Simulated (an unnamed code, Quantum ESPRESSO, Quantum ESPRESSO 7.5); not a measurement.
# 1T-TiO2, 1 layer in an electric field

Wanted: polarisability and gap of 1T-TiO2, 1 layer against a perpendicular field.

Method: plane-wave DFT, PBE, GBRV ultrasoft pseudopotentials (geometry and cross-check by the unnamed code with PAW datasets; geometry under PBE), in Quantum ESPRESSO 7.5.

## Step 1: The starting structure

The cell holds 3 atoms: 2 O and 1 Ti. Its edges and angles: a = 2.990 Å, b = 2.990 Å, c = 19.461 Å, α = 90.0°, β = 90.0°, γ = 120.0°. It derives from TiO2. Vacuum lies along c.

This sheet is a model structure: its symmetry is held, and its stability is not tested here.

## Step 2: Relaxation with the unnamed code

The geometry comes first, from a plane-wave PAW code, so that the later runs on this slab share one structure.

input.yaml

```yaml
crystal:
  lattice:
    - [2.99, 0.0, 0.0]
    - [-1.495, 2.5894159573, 0.0]
    - [0.0, 0.0, 19.4611921231]
  atoms:
    - { symbol: O, position: [0.6666666667, 0.3333333333, 0.436766666] }
    - { symbol: Ti, position: [0.0, 0.0, 0.5] }
    - { symbol: O, position: [0.3333333333, 0.6666666667, 0.563233334] }
kpoints:
  mp_grid: { grid: [12, 12, 1] }
hamiltonian:
  xc: pbe
scf:
  occupations: { method: fermi_dirac, width: 0.05 }
  convergence: { dr2_threshold: 1.0e-08 }
efield:
  axis: 3
  dipole_correction: true
  ramp_position: 0.97
  ramp_width: 0.04
relax:
  f_tol: 0.01
  cell: { fix: [c, alpha, beta] }
output:
  write_potential: true
  write_density: true
  volumetric_format: npy
```

On the command line:

```
> dft run input.yaml --threads 4 --pin off --max-ram 8192MiB --backend cpu --events-out ev --progress --plain --runs-dir out
```

Numbers of over 12 decimals in the logs are rounded to 6 here.

The log of the run:

```text
Warning: relax.cell: scf.convergence.dr2_threshold = 1e-8 eV is looser than the 3e-10 eV advised for a relaxation that steers and ends on the stress (1e-10 eV for each atom of the cell: 3). What an SCF threshold leaves in a stress goes as its square root, and in the free energy as the threshold itself, and one threshold admits the most on a small cell: [figures from the program's tests cut] Set scf.convergence.dr2_threshold to 3e-10 eV or tighter. The threshold is an SCF's pass mark: one that does not reach it within its budget of iterations ends unconverged, or closes short of it on a stop that the run arms, and scf.convergence.dr2_threshold's page says what that costs each kind of run
Engine: dft, x86_64-unknown-linux-gnu
Pseudopotentials: kind: paw
Pseudopotential: O, paw, valence charge 6, recommended cutoff 420 eV (normal), O.paw
Pseudopotential: Ti, paw, valence charge 12, recommended cutoff 420 eV (normal), Ti.paw
Functional definition: PBE
  parameter kappa = 0.804
  parameter beta = 0.066725
  exchange = pbe_x(kappa = kappa, mu = beta*pi^2/3)
  correlation = pbe_c(beta = beta)
Crystal: 3 atoms, lattice volume = 150.675 Å³
Basis set: ecut = 420 eV, 2837 PW (Γ), exchange–correlation on 40×40×270 points (8 copies of the dense FFT grid, shifted against one another)
Bands: 16, of which v1, the nominal top of the filled ones, is band 12 counted from 1 (11 counted from 0)
Symmetry: 6 space group operations
k-points: 19 of 144 (time reversal used)
Non-local potential: O, projectors of the file, l = 0: 2, l = 1: 2, l = 2: 1
Non-local potential: Ti, projectors of the file, l = 0: 3, l = 1: 2, l = 2: 3, l = 3: 1
PAW form: soft (Blöchl's): semilocal exchange-correlation on the pseudo side does not see the compensation charge
PAW one-centre angular grid: O, 110 points (default); XC on 64 Gauss nodes
PAW one-centre angular grid: Ti, 590 points (default); XC on 64 Gauss nodes
Initial density: superposition of atomic densities (neutral atoms: chi_scale 0, normalization atom), corrected by the library's trained network
Initial wavefunctions: pseudopotential atomic-orbital guess
Functional: x = pbe(κ = 0.804, μ = 0.219515), c = pbe(β = 0.066725)
SCF iter   1: F=—  HF=-3637.116988 eV  |F-HF|=—  |Δ(HF+E_count)|=         —  Δρ=3.25e-3  dr2=2.06e-2  ethr=1.77e-3  p=-0.000 e·Å  D=-2.99e-6 V/Å  ΔV_dip=0.00 eV  dr2_dipole=6.77e-8  V_vac-E_F(+/−)=8.14/8.14 eV  ⟨swp⟩=7.4  Hψ=1826  notcnv=0
efield: sawtooth ramp at fractional position 0.9700 (set: `efield.ramp_position`, or a place that a band, a saddle search or an elastic batch's reference lends), width 0.0400; the density the first Hamiltonian is built on has a dipole p = -0.000 e·Å; the dipole correction subtracts the counter field D = -2.99e-6 V/Å, which shifts the + side's vacuum level by +0.00 eV against the − side's; the planar-averaged density in the ramp window peaks in size at 4.1e-6 e/Å³
preconditioner: auto → none  [insulator: Δε(μ)=1.640 eV  Ē_g=8.685 eV  σ=0.050 eV  W_gap=1.00  n_scr=12 (ndim 8)  ℏωp=12.1 eV  f_vac=0.732  D(μ)=0.00/eV (n_scr^D=0)  ε∞_Penn≈2.9]
SCF iter   2: F=—  HF=-3637.133327 eV  |F-HF|=—  |Δ(HF+E_count)|=   1.63e-2  Δρ=8.31e-3  dr2=1.44e-1  ethr=8.60e-5  p=0.000 e·Å  D=1.99e-4 V/Å  ΔV_dip=-0.00 eV  dr2_dipole=1.62e-6  V_vac-E_F(+/−)=7.97/7.97 eV  ⟨swp⟩=3.5  Hψ=870  notcnv=0
SCF iter   3: F=—  HF=-3637.114864 eV  |F-HF|=—  |Δ(HF+E_count)|=   1.85e-2  Δρ=7.65e-4  dr2=3.50e-4  ethr=8.60e-5  p=-0.000 e·Å  D=-7.73e-5 V/Å  ΔV_dip=0.00 eV  dr2_dipole=3.65e-7  V_vac-E_F(+/−)=8.05/8.05 eV  ⟨swp⟩=2.4  Hψ=551  notcnv=0
SCF iter   4: F=—  HF=-3637.115296 eV  |F-HF|=—  |Δ(HF+E_count)|=   4.32e-4  Δρ=2.62e-4  dr2=1.78e-4  ethr=1.46e-6  p=0.001 e·Å  D=6.64e-4 V/Å  ΔV_dip=-0.01 eV  dr2_dipole=2.27e-5  V_vac-E_F(+/−)=8.03/8.05 eV  ⟨swp⟩=2.7  Hψ=592  notcnv=0
SCF iter   5: F=—  HF=-3637.115555 eV  |F-HF|=—  |Δ(HF+E_count)|=   2.60e-4  Δρ=7.92e-4  dr2=2.37e-3  ethr=7.40e-7  p=-0.002 e·Å  D=-2.58e-3 V/Å  ΔV_dip=0.05 eV  dr2_dipole=3.42e-4  V_vac-E_F(+/−)=8.06/8.01 eV  ⟨swp⟩=2.0  Hψ=448  notcnv=0  recentre
SCF iter   6: F=—  HF=-3637.115329 eV  |F-HF|=—  |Δ(HF+E_count)|=   2.26e-4  Δρ=4.95e-5  dr2=1.64e-6  ethr=7.40e-7  p=0.000 e·Å  D=2.53e-5 V/Å  ΔV_dip=-0.00 eV  dr2_dipole=4.21e-8  V_vac-E_F(+/−)=8.04/8.04 eV  ⟨swp⟩=2.0  Hψ=417  notcnv=0
SCF iter   7: F=—  HF=-3637.115280 eV  |F-HF|=—  |Δ(HF+E_count)|=   4.91e-5  Δρ=1.09e-5  dr2=2.09e-7  ethr=6.83e-9  p=-0.000 e·Å  D=-1.41e-6 V/Å  ΔV_dip=0.00 eV  dr2_dipole=5.68e-9  V_vac-E_F(+/−)=8.04/8.04 eV  ⟨swp⟩=3.6  Hψ=645  notcnv=0
SCF iter   8: F=-3637.115280 eV  HF=-3637.115280 eV  |F-HF|=5.88e-9  |Δ(HF+E_count)|=   1.06e-7  Δρ=2.03e-6  dr2=2.30e-9  ethr=4.17e-11  p=0.000 e·Å  D=2.26e-6 V/Å  ΔV_dip=-0.00 eV  dr2_dipole=4.55e-13  V_vac-E_F(+/−)=8.04/8.04 eV  ⟨swp⟩=8.9  Hψ=2296  notcnv=0
SCF 1 converged in 8 iterations: F = -3637.115280 eV  dr2 = 2.30e-9
  greatest PAW one-centre occupation: 0.999 electrons in one spin orbital (limit 2), on the Ti atom at site 1 (counted from 0), in its partial waves of l = 0
relax step   1: F+E_penalty+E_count = -3637.11528048 eV  Δ(F+E_penalty+E_count) = +0.000e0 eV  max|allowed force component| = 4.169e0 eV/Å  Δτ_max = 0.0000 Å  P = -6.150 GPa  Ω = 150.675 Å³  fix = [c, alpha, beta]  reactions: c -10.910 GPa  (8 SCF iters, accepted)
Crystal: 3 atoms, lattice volume = 152.435 Å³
Basis set: ecut = 420 eV, 2861 PW (Γ), exchange–correlation on 40×40×270 points (8 copies of the dense FFT grid, shifted against one another)
Initial density: handed on by an earlier stage of this run
Initial wavefunctions: those handed on with the density
iter 1 solved again at ethr=1.59e-3 eV; its pass at ethr=3.10e-3 eV (dr2=3.81e-1 eV) is discarded
SCF iter   1: F=—  HF=-3638.342050 eV  |F-HF|=—  |Δ(HF+E_count)|=         —  Δρ=1.69e-2  dr2=3.84e-1  ethr=1.59e-3  p=0.000 e·Å  D=1.12e-5 V/Å  ΔV_dip=-0.00 eV  dr2_dipole=3.31e-11  V_vac-E_F(+/−)=8.11/8.11 eV  ⟨swp⟩=1.1  Hψ=2477  notcnv=0
efield: sawtooth ramp at fractional position 0.9700 (set: `efield.ramp_position`, or a place that a band, a saddle search or an elastic batch's reference lends), width 0.0400; the density the first Hamiltonian is built on has a dipole p = 0.000 e·Å; the dipole correction subtracts the counter field D = 1.12e-5 V/Å, which shifts the + side's vacuum level by -0.00 eV against the − side's; the planar-averaged density in the ramp window peaks in size at 6.2e-6 e/Å³
[...]
SCF iter   8: F=—  HF=-3638.300191 eV  |F-HF|=—  |Δ(HF+E_count)|=   4.58e-6  Δρ=3.35e-5  dr2=3.26e-6  ethr=5.18e-8  p=0.000 e·Å  D=1.23e-4 V/Å  ΔV_dip=-0.00 eV  dr2_dipole=3.45e-7  V_vac-E_F(+/−)=6.80/6.80 eV  ⟨swp⟩=1.7  Hψ=317  notcnv=0
SCF iter   9: F=—  HF=-3638.300189 eV  |F-HF|=—  |Δ(HF+E_count)|=   2.02e-6  Δρ=7.12e-6  dr2=1.62e-7  ethr=1.27e-8  p=0.000 e·Å  D=2.78e-5 V/Å  ΔV_dip=-0.00 eV  dr2_dipole=1.75e-8  V_vac-E_F(+/−)=6.80/6.80 eV  ⟨swp⟩=2.0  Hψ=349  notcnv=0
SCF iter  10: F=-3638.300189 eV  HF=-3638.300189 eV  |F-HF|=2.25e-9  |Δ(HF+E_count)|=   2.56e-8  Δρ=8.50e-7  dr2=2.21e-9  ethr=3.90e-11  p=0.000 e·Å  D=1.50e-6 V/Å  ΔV_dip=-0.00 eV  dr2_dipole=2.04e-10  V_vac-E_F(+/−)=6.80/6.80 eV  ⟨swp⟩=8.7  Hψ=2257  notcnv=0
SCF 3 converged in 10 iterations: F = -3638.300189 eV  dr2 = 2.21e-9
relax step   3: F+E_penalty+E_count = -3638.30018924 eV  Δ(F+E_penalty+E_count) = -1.009e-1 eV  max|allowed force component| = 5.625e-1 eV/Å  Δτ_max = 0.0898 Å  P = +1.422 GPa  Ω = 148.520 Å³  energy of the carried Pulay correction = +2.213e-3 eV  fix = [c, alpha, beta]  reactions: c +1.160 GPa  (10 SCF iters, accepted)
[...]
relax step   4: F+E_penalty+E_count = -3638.31812204 eV  Δ(F+E_penalty+E_count) = -1.793e-2 eV  max|allowed force component| = 5.809e-2 eV/Å  Δτ_max = 0.0211 Å  P = -0.131 GPa  Ω = 150.797 Å³  energy of the carried Pulay correction = -1.236e-4 eV  fix = [c, alpha, beta]  reactions: c -0.123 GPa  (9 SCF iters, accepted)
[...]
relax step   5: F+E_penalty+E_count = -3638.31850145 eV  Δ(F+E_penalty+E_count) = -3.794e-4 eV  max|allowed force component| = 2.878e-3 eV/Å  Δτ_max = 0.0024 Å  P = +0.006 GPa  Ω = 150.622 Å³  energy of the carried Pulay correction = +5.397e-5 eV  fix = [c, alpha, beta]  reactions: c +0.003 GPa  (7 SCF iters, accepted)
Initial wavefunctions: pseudopotential atomic-orbital guess (no wavefunctions were taken with the density)
iter 1 solved again at ethr=4.92e-7 eV; its pass at ethr=3.10e-3 eV (dr2=1.18e-4 eV) is discarded
SCF iter   1: F=—  HF=-3638.318497 eV  |F-HF|=—  |Δ(HF+E_count)|=         —  Δρ=1.99e-6  dr2=2.40e-9  ethr=4.92e-7  p=0.000 e·Å  D=3.79e-6 V/Å  ΔV_dip=-0.00 eV  dr2_dipole=6.48e-12  V_vac-E_F(+/−)=6.89/6.89 eV  ⟨swp⟩=4.0  Hψ=2759  notcnv=0
efield: sawtooth ramp at fractional position 0.9700 (set: `efield.ramp_position`, or a place that a band, a saddle search or an elastic batch's reference lends), width 0.0400; the density the first Hamiltonian is built on has a dipole p = 0.000 e·Å; the dipole correction subtracts the counter field D = 3.79e-6 V/Å, which shifts the + side's vacuum level by -0.00 eV against the − side's; the planar-averaged density in the ramp window peaks in size at 2.6e-6 e/Å³
eigensolver tolerance schedule: the retry pair's looser diagonalisation over-reported the residual by 49235.61 of it (diagonalisation noise at an unbounded share of the residual, at the tolerance the schedule requests for it); recorded, not acted on — ethr = c·dr2/N_el stays at c = 1.0e-1
preconditioner: auto → none  [insulator: Δε(μ)=2.727 eV  Ē_g=9.939 eV  σ=0.050 eV  W_gap=1.00  n_scr=12 (ndim 8)  ℏωp=12.1 eV  f_vac=0.753  D(μ)=0.00/eV (n_scr^D=0)  ε∞_Penn≈2.5]
SCF iter   2: F=—  HF=-3638.318478 eV  |F-HF|=—  |Δ(HF+E_count)|=   1.86e-5  Δρ=1.14e-6  dr2=1.66e-9  ethr=1.00e-11  p=0.000 e·Å  D=1.81e-6 V/Å  ΔV_dip=-0.00 eV  dr2_dipole=5.93e-11  V_vac-E_F(+/−)=6.89/6.89 eV  ⟨swp⟩=15.1  Hψ=2798  notcnv=0
SCF iter   3: F=-3638.318478 eV  HF=-3638.318478 eV  |F-HF|=5.59e-10  |Δ(HF+E_count)|=  2.86e-10  Δρ=6.66e-7  dr2=6.87e-10  ethr=6.92e-12  p=0.000 e·Å  D=4.88e-6 V/Å  ΔV_dip=-0.00 eV  dr2_dipole=5.21e-11  V_vac-E_F(+/−)=6.89/6.89 eV  ⟨swp⟩=6.8  Hψ=1855  notcnv=0
SCF 6 converged in 3 iterations: F = -3638.318478 eV  dr2 = 6.87e-10
relax step   6: F+E_penalty+E_count = -3638.31847824 eV  Δ(F+E_penalty+E_count) = +2.321e-5 eV  max|allowed force component| = 2.856e-3 eV/Å  Δτ_max = 0.0000 Å  P = +0.003 GPa  Ω = 150.622 Å³  fix = [c, alpha, beta]  reactions: c +0.006 GPa  stress off target by 1.55e-3 GPa on what of the cell is left free  SCF on the basis re-selected at this cell (its energy is not comparable with the rows above)  (3 SCF iters)
basis re-selected at this cell: Δ(F+E_penalty+E_count) = +2.321e-5 eV, ΔP = -0.004 GPa vs the last step (what re-selecting the basis moved, of the pressure what is left beyond the Pulay correction that the steps carried, after the strain that the cell walked since its last selection, with what the two solves' SCF thresholds leave and, on support functions, any second-order correction that the steps lacked; it is no m [...]
WARN: The output density's exchange-correlation potential varies sharply where the density is thin. Do not read a vacuum level from v_tot or v_xc, or from such a field of the output density. On a cell that repeats whose density bears no net charge and no dipole along the vacuum's axis use v_es (v_loc + v_h of the components); under efield.dipole_correction with no amplitude use v_es + v_field, which holds any externa [...]
SCF converged after 3 iterations
Free energy (F): -3638.318478 eV
Harris-Foulkes:  -3638.318478 eV  (|F-HF|=5.59e-10)
Internal energy: -3638.318478 eV  (E = F + TS)
E sigma→0 (E₀):  -3638.318478 eV
Fermi energy:    -3.421065 eV
Dipole field:    D = -0.000006 V/Å  (p = -0.000005 e·Å, saw-weighted, corrected)
Work function:   Φ+ = 6.8940 eV   Φ− = 6.8939 eV
Levels:          The Fermi level and band energies are counted from a zero that moves with the ramp; work functions are not
--- Per-component energies (eV) ---
  E_band       = -514.620777
  E_kinetic    = 622.118097
  E_local      = -17375.181984  (includes V_loc(G=0)·N_el)
  E_nonlocal   = 98.330478
  E_hartree    = 8344.655849
  E_xc         = -246.083771
  E_vxc        = -311.592855  (∫ρ·V_xc dr)
  E_paw        = -1360.704975  (= ΣΔE_a)
  E_vpaw       = -237.610132  (= ΣTr[D̂ρ^β])
  E_aug_tail   = 0.005131  (compensation charges beyond the density's cutoff)
  E_efield     = 0.000000  (sawtooth field / dipole correction)
  E_vefield    = 0.000029  (∫n·V_field dr)
  E_ewald      = 6278.542698
  E_smearing   = -0.000000  (= −TS)
  E_closure    = 0.000000  (closes the sum)
  Σ components = -3638.318478   (vs F -3638.318478, Δ=0.00e0)
--- Forces (eV/Å), atoms counted from 1 ---
  atom   1  O     -0.00000000     0.00000000    -0.00284569
  atom   2  Ti     0.00000000     0.00000000    -0.00000243
  atom   3  O      0.00000000    -0.00000000     0.00285925
  max |Σ_I F_I| component: 1.11e-5 eV/Å
--- Stress (GPa, compression-positive) ---
        0.001552      -0.000000       0.000000
        0.000000       0.001552      -0.000000
        0.000000      -0.000000       0.005622
  P = ⅓ Tr σ = 0.0029 GPa (0.029 kbar)
--- Band table (eV; the first three rows and the last of 19) ---
  k-point 0: bands = [... 8 lower, -8.4355, -5.4612, -4.9974, -4.9974, -2.1067, -2.1067, -0.3999, 2.0771]
  k-point 1: bands = [... 8 lower, -8.3540, -5.4054, -5.2603, -5.1521, -2.0070, -1.9403, -0.4270, 1.8274]
  k-point 2: bands = [... 8 lower, -8.0888, -6.1488, -5.4896, -5.0061, -1.8372, -1.5817, -0.5194, 1.3791]
  k-point 18: bands = [... 8 lower, -7.5869, -6.2474, -6.2474, -5.8860, -1.8981, -0.8320, -0.8320, 1.4696]
--- Relaxed structure (5 steps of the walk, 5 accepted, 1 SCFs on fresh bases) ---
  F+E_penalty+E_count = -3638.31847824 eV   max|allowed force component| = 2.856e-3 eV/Å   (the final SCF, on the basis selected at the relaxed cell)
  cell:  # Å, volume = 150.6225 Å³
    - [2.989475, 0, 0]
    - [-1.494737, 2.588961, 0]
    - [0, 0, 19.4611921231]
  atoms:
    - { symbol: O, position: [0.666667, 0.333333, 0.450432] }
    - { symbol: Ti, position: [0, 0, 0.500000] }
    - { symbol: O, position: [0.333333, 0.666667, 0.549569] }
```

The job ended after 8.1 s (4 threads of Intel Xeon Platinum 8375C at 2.90GHz (Ice Lake), shared host; peak memory 0.48 GiB).

Relaxation path:

```
step  energy less that of the first step (eV)  largest force component (eV/Å)  pressure (GPa)  volume (Å³)
   1                                   0.0000                          4.1693           -6.15       150.68
   2                                  -1.0840                          1.4230           -2.57       152.43
   3                                  -1.1849                          0.5625            1.42       148.52
   4                                  -1.2028                          0.0581           -0.13       150.80
   5                                  -1.2032                          0.0029            0.01       150.62
  6*                                  -1.2032                          0.0029            0.00       150.62
```

Relaxation steps marked * repeat the geometry before them on a plane-wave basis chosen anew for their cell, so energy and pressure can jump there.

```
cell as run  before  after  change
      a (Å)   2.990  2.989  -0.0 %
      b (Å)   2.990  2.989  -0.0 %
```

The atoms that moved most (Å, along periodic axes as changes of fractional coordinates times the final cell, across vacuum about the mean position):

```
atom     dx     dy      dz  length
  O1  0.000  0.000   0.266   0.266
  O3  0.000  0.000  -0.266   0.266
```

Final coordinates:

```cif
data_structure
_symmetry_space_group_name_H-M 'P 1'
_symmetry_Int_Tables_number 1
_cell_length_a 2.9895
_cell_length_b 2.9895
_cell_length_c 19.4612
_cell_angle_alpha 90.000
_cell_angle_beta 90.000
_cell_angle_gamma 120.000
_cell_volume 150.62
loop_
_atom_site_label
_atom_site_type_symbol
_atom_site_fract_x
_atom_site_fract_y
_atom_site_fract_z
_atom_site_occupancy
O1 O 0.66667 0.33333 0.45043 1
Ti2 Ti 0.00000 0.00000 0.50000 1
O3 O 0.33333 0.66667 0.54957 1
```

This step gave:

| Property | Result |
| --- | --- |
| free energy | -3638.3185 eV |
| Fermi energy | -3.421 eV |
| gap by band count | 2.727 eV |
| symmetry operations | 6 |
| dipole along the normal | -5.24e-6 e·Å |
| vacuum level at the upper face over a Fermi level inside the gap | 6.894 eV |
| vacuum level at the lower face over a Fermi level inside the gap | 6.894 eV |

[end of part 1 of 6]

[Logs are printed without paths, hosts, clocks, repeated set-up lines and the standing remarks that a program may print on its own settings, such as how far it seeks lower states.]

[Hosts, paths, dates, database ids (printed as entryN), source tags and the programs' standing remarks are cut or masked in the printed files.]

[Maps of the electrostatic potential energy from the unnamed code leave out the sawtooth potential of an applied field or a dipole correction, so their vacuum need not be flat; planar profiles and work functions include it.]
